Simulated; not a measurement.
# Electron scattering at the Σ3 (111) boundary in fcc Ag, part 3 of 3

How much does the Σ3 (111) boundary in fcc Ag reflect electrons?

unnamed code; plane-wave DFT, PBE, PAW files; relaxation of a bicrystal slab with its lowest layers held; PAW set soft_1 (the session's first sound run).

So far. Step 3 (Transmission across the boundary): Over the solved energies the transmission per spin lies between 0.778 and 0.783, out of 0.797 channels of the lead on average (up to 0.797). The log calls the step of a lead's potential too much. Step 4 (Specific resistance): Averaged over the energies near the Fermi level, 97.9 % of the channels pass, which makes 0.0255 fΩ m².

### 5. Single-crystal slab for reference

The free faces cost energy too. A single-crystal slab with the same faces and held layers is relaxed, so that they cancel.

This step: plane-wave DFT, PBE, PAW files; relaxation of a single-crystal slab with its lowest layers held; PAW set soft_1.

System of this step: Ag slab, plane (1, 1, 1). The cell holds 8 atoms: 8 Ag. Its edges and angles: a = 2.889 Å, b = 2.889 Å, c = 27.514 Å, α = 90.0°, β = 90.0°, γ = 120.0°. It derives from Ag. Vacuum lies along c.

Contents of input.yaml:

```yaml
crystal:
  lattice:
    - [2.8893797293, 0.0, 0.0]
    - [-1.4446898646, 2.5022762467, 0.0]
    - [0.0, 0.0, 27.51418069]
  atoms:
    - { symbol: Ag, position: [0.6666666667, 0.3333333332, 0.1817244735] }
    - { symbol: Ag, position: [0.0, 0.9999999999, 0.2674682104] }
    - { symbol: Ag, position: [0.3333333334, 0.6666666666, 0.3532119473] }
    - { symbol: Ag, position: [0.6666666667, 0.3333333333, 0.4389556842] }
    - { symbol: Ag, position: [0.0, 1.0, 0.5246994211] }
    - { symbol: Ag, position: [0.3333333333, 0.6666666666, 0.610443158] }
    - { symbol: Ag, position: [0.6666666667, 0.3333333333, 0.6961868949] }
    - { symbol: Ag, position: [0.0, 0.0, 0.7819306318] }
kpoints:
  mp_grid: { grid: [9, 9, 1] }
hamiltonian:
  xc: pbe
  pseudopotentials: { kind: paw, paw: { folder: soft_1 } }
scf:
  occupations: { method: fermi_dirac, width: 0.1 }
relax:
  f_tol: 0.03
  max_steps: 80
  constraints: [{ sites: [0, 1] }]
```

Run with:

```
$ dft run input.yaml --threads 4 --pin off --max-ram 15360MiB --backend cpu --events-out ev --progress --plain --runs-dir out
```

Numbers of over 12 decimals in the logs are rounded to 6 here.

Log:

```text
Warning: crystal.symmetry: narrowed to the stabiliser of the relax constraints — unitary ops 12 → 6; lowered at sites 0, 1, 6, 7 (the operations that carried what is held of a site onto what its image site leaves free; the constrained walk keeps no symmetry that its constraints do not admit)
[...]
Crystal: 8 atoms, lattice volume = 198.928 Å³
Basis set: ecut = 420 eV, 3883 PW (Γ), exchange–correlation on 40×40×384 points (8 copies of the dense FFT grid, shifted against one another)
Bands: 92, of which v1, the nominal top of the filled ones, is band 76 counted from 1 (75 counted from 0)
Symmetry: 6 space group operations
k-points: 12 of 81 (time reversal used)
[...]
SCF iter   1: F=—  HF=-60726.079619 eV  |F-HF|=—  |Δ(HF+E_count)|=         —  Δρ=5.59e-2  dr2=6.76e0  ethr=3.10e-3  ⟨swp⟩=6.2  Hψ=3863  notcnv=0  defer=19
[...]
SCF iter   7: F=-60724.270308 eV  HF=-60724.270312 eV  |F-HF|=4.52e-6  |Δ(HF+E_count)|=   1.89e-5  Δρ=4.45e-5  dr2=6.29e-6  ethr=1.29e-8  ⟨swp⟩=4.8  Hψ=3674  notcnv=0
SCF 1 converged in 7 iterations: F = -60724.270308 eV  dr2 = 6.29e-6
[...]
relax step   1: F+E_penalty+E_count = -60724.27030760 eV  Δ(F+E_penalty+E_count) = +0.000e0 eV  max|allowed force component| = 1.742e-1 eV/Å  Δτ_max = 0.0000 Å  (7 SCF iters, dr2 threshold 2.25e-5 eV, accepted)
[...]
SCF iter   6: F=-60724.299805 eV  HF=-60724.299806 eV  |F-HF|=3.19e-7  |Δ(HF+E_count)|=   8.68e-8  Δρ=2.29e-5  dr2=1.41e-6  ethr=1.25e-9  ⟨swp⟩=5.1  Hψ=3991  notcnv=0
SCF 2 converged in 6 iterations: F = -60724.299805 eV  dr2 = 1.41e-6
relax step   2: F+E_penalty+E_count = -60724.29980544 eV  Δ(F+E_penalty+E_count) = -2.950e-2 eV  max|allowed force component| = 7.387e-2 eV/Å  Δτ_max = 0.1911 Å  (6 SCF iters, dr2 threshold 1.90e-6 eV, accepted)
SCF iter   1: F=—  HF=-60724.360747 eV  |F-HF|=—  |Δ(HF+E_count)|=         —  Δρ=7.79e-3  dr2=1.41e-1  ethr=8.54e-4  ⟨swp⟩=6.8  Hψ=3346  notcnv=0  defer=67
[...]
SCF iter   8: F=-60724.316982 eV  HF=-60724.316982 eV  |F-HF|=1.34e-8  |Δ(HF+E_count)|=   1.72e-7  Δρ=2.90e-6  dr2=2.23e-8  ethr=6.58e-11  ⟨swp⟩=5.0  Hψ=3749  notcnv=0
SCF 3 converged in 8 iterations: F = -60724.316982 eV  dr2 = 2.23e-8
relax step   3: F+E_penalty+E_count = -60724.31698172 eV  Δ(F+E_penalty+E_count) = -1.718e-2 eV  max|allowed force component| = 2.277e-2 eV/Å  Δτ_max = 0.1951 Å  (8 SCF iters, accepted)
SCF iter   1: F=—  HF=-60724.318332 eV  |F-HF|=—  |Δ(HF+E_count)|=         —  Δρ=1.22e-3  dr2=3.74e-3  ethr=2.22e-5  ⟨swp⟩=3.6  Hψ=2197  notcnv=0  defer=76
[...]
SCF iter   6: F=-60724.317344 eV  HF=-60724.317344 eV  |F-HF|=1.80e-8  |Δ(HF+E_count)|=   9.58e-8  Δρ=3.22e-6  dr2=4.95e-8  ethr=6.58e-11  ⟨swp⟩=4.0  Hψ=4502  notcnv=0
SCF 4 converged in 6 iterations: F = -60724.317344 eV  dr2 = 4.95e-8
relax step   4: F+E_penalty+E_count = -60724.31734398 eV  Δ(F+E_penalty+E_count) = -3.623e-4 eV  max|allowed force component| = 2.840e-3 eV/Å  Δτ_max = 0.0315 Å  (6 SCF iters, accepted)
SCF converged after 6 iterations
Free energy (F): -60724.317344 eV
[...]
Internal energy: -60724.262825 eV  (E = F + TS)
E sigma→0 (E₀):  -60724.290085 eV
Entropy (-TS):   -0.054519 eV (-6.815 meV/atom)
Fermi energy:    10.457394 eV
[...]
--- Forces (eV/Å), atoms counted from 1 ---
  atom   1  Ag     0.00000000     0.00000000    -0.15930738
  atom   2  Ag     0.00000000    -0.00000000     0.15987348
  atom   3  Ag    -0.00000000    -0.00000000    -0.00247057
  atom   4  Ag     0.00000000    -0.00000000     0.00017855
  atom   5  Ag    -0.00000000     0.00000000     0.00177423
  atom   6  Ag     0.00000000    -0.00000000     0.00239545
  atom   7  Ag    -0.00000000    -0.00000000    -0.00284006
  atom   8  Ag    -0.00000000    -0.00000000     0.00023371
  max |Σ_I F_I| component: 1.63e-4 eV/Å
--- Relaxed structure (4 steps of the walk, 4 accepted, 0 SCFs on fresh bases) ---
  F+E_penalty+E_count = -60724.31734398 eV   max|allowed force component| = 2.840e-3 eV/Å
  atoms:
    - { symbol: Ag, position: [0.666667, 0.333333, 0.1817244735] }
    - { symbol: Ag, position: [0.0, 1.0, 0.2674682104] }
    - { symbol: Ag, position: [0.333333, 0.666667, 0.355845] }
    - { symbol: Ag, position: [0.666667, 0.333333, 0.443939] }
    - { symbol: Ag, position: [0.0, 1.0, 0.532789] }
    - { symbol: Ag, position: [0.333333, 0.666667, 0.620892] }
    - { symbol: Ag, position: [0.666667, 0.333333, 0.709182] }
[...]
```

Run time: 20 s. Hardware: 4 threads of Arm Neoverse V1, shared host; peak memory 0.68 GiB; 73 s of CPU time.

The steps of the relaxation:

| step | energy less that of the first step (eV) | largest force component (eV/Å) |
| --- | --- | --- |
| 1 | 0.0000 | 0.1742 |
| 2 | -0.0295 | 0.0739 |
| 3 | -0.0467 | 0.0228 |
| 4 | -0.0470 | 0.0028 |

The atoms that moved most (Å):

| atom | dx | dy | dz | length |
| --- | --- | --- | --- | --- |
| Ag8 | 0.000 | 0.000 | 0.413 | 0.413 |
| Ag7 | 0.000 | 0.000 | 0.358 | 0.358 |
| Ag6 | 0.000 | 0.000 | 0.287 | 0.287 |
| Ag5 | 0.000 | 0.000 | 0.223 | 0.223 |
| Ag4 | 0.000 | 0.000 | 0.137 | 0.137 |
| Ag3 | 0.000 | 0.000 | 0.072 | 0.072 |

Final coordinates:

```xyz
8
Lattice="2.8894 0.0000 0.0000 -1.4447 2.5023 0.0000 0.0000 0.0000 27.5142" Properties=species:S:1:pos:R:3
Ag    1.4447    0.8341    5.0000
Ag   -1.4447    2.5023    7.3592
Ag    0.0000    1.6682    9.7908
Ag    1.4447    0.8341   12.2146
Ag   -1.4447    2.5023   14.6592
Ag    0.0000    1.6682   17.0833
Ag    1.4447    0.8341   19.5126
Ag    0.0000    0.0000   21.9272
```

Numbers from this step:

```
free energy             : -60724.3173 eV
energy at zero smearing : -60724.2901 eV
Fermi energy            : 10.46 eV
```

The largest force component on a free atom ends at 0.0028 eV/Å, under the tolerance of 0.03, after 4 steps.

### 6. Bulk reference

The perfect crystal gives the energy per atom, for the atoms by which bicrystal and slab differ.

This step: plane-wave DFT, PBE, PAW files; bulk reference; PAW set soft_1.

System of this step: Ag. Symmetry: Fm-3m, No. 225, cubic system. The conventional cell has a = 4.086 Å, b = 4.086 Å, c = 4.086 Å, α = 90.00°, β = 90.00°, γ = 90.00°. Nearest to Ag lie 12 Ag at 2.89 Å.

input.yaml, the sections that differ from step 5:

```yaml
crystal:
  lattice:
    - [0.0, 2.0431, 2.0431]
    - [2.0431, 0.0, 2.0431]
    - [2.0431, 2.0431, 0.0]
  atoms:
    - { symbol: Ag, position: [0.0, 0.0, 0.0] }
kpoints:
  mp_grid: { grid: [18, 18, 18] }
# hamiltonian, scf: as in step 5
# relax: removed
```

Log:

```text
[...]
Crystal: 1 atoms, lattice volume = 17.057 Å³
Basis set: ecut = 420 eV, 331 PW (Γ)
Bands: 14, of which v1, the nominal top of the filled ones, is band 10 counted from 1 (9 counted from 0)
Symmetry: 48 space group operations
[...]
k-points: 195 of 5832
[...]
SCF iter   1: F=—  HF=-7590.851917 eV  |F-HF|=—  |Δ(HF+E_count)|=         —  Δρ=6.99e-2  dr2=8.91e-1  ethr=3.10e-3  ⟨swp⟩=4.8  Hψ=13598  notcnv=0
[...]
SCF iter   6: F=-7590.609256 eV  HF=-7590.609256 eV  |F-HF|=2.22e-9  |Δ(HF+E_count)|=   1.52e-7  Δρ=5.85e-6  dr2=5.76e-9  ethr=4.40e-10  ⟨swp⟩=1.0  Hψ=7318  notcnv=0
SCF 1 converged in 6 iterations: F = -7590.609256 eV  dr2 = 5.76e-9
[...]
SCF converged after 6 iterations
Free energy (F): -7590.609256 eV
[...]
Internal energy: -7590.601829 eV  (E = F + TS)
E sigma→0 (E₀):  -7590.605543 eV
Entropy (-TS):   -0.007428 eV (-7.428 meV/atom)
Fermi energy:    17.239152 eV
[...]
```

The job ended after 0.76 s (4 threads; peak memory 0.28 GiB).

Numbers from this step:

```yaml
free_energy: -7590.6093 eV
energy_at_zero_smearing: -7590.6055 eV
fermi_energy: 17.24 eV
```

### 7. Boundary energy

This step: plane-wave DFT, PBE, PAW files; bicrystal less single-crystal slab less bulk atoms, a boundary area; PAW set soft_1.

Numbers from this step:

```yaml
excess_energy_of_the_cell: 6.76e-5 eV
boundary_energy: 1.50e-4 J/m²
```

The boundary costs 1.5e-4 J/m², under the few hundredths of a J/m² that differences of such thin slabs resolve.

By hand: 6.8e-5 eV / 7.23 Å² × 16.02 = 1.5e-4 J/m².

### 8. Outcome

```
specific resistance of the boundary : 0.0255 fΩ m²
share of channels that pass         : 0.979
boundary energy                     : 1.5e-4 J/m²
```

**Reading.** The boundary has a specific resistance of 0.025 fΩ m² and an energy of 1.5e-4 J/m². The boundary reflects 2.1 % of the channels; 0.025 fΩ m² is 0.25×10⁻¹² Ω·cm². That equals the resistance of 1.6 nm of bulk Ag at 300 K (measured 1.629 µΩ cm, CRC Handbook of Chemistry and Physics, 84th ed., 2003, Electrical Resistivity of Pure Metals). A lead's potential steps by up to 38 meV from period to period, which the log calls too much, so longer leads could move the result.

[Logs are printed without paths, hosts, clocks, repeated set-up lines and the standing remarks that a program may print on its own settings, such as how far it seeks lower states.]

[Hosts, paths, dates, database ids (printed as entryN), source tags and the programs' standing remarks are cut or masked in the printed files.]
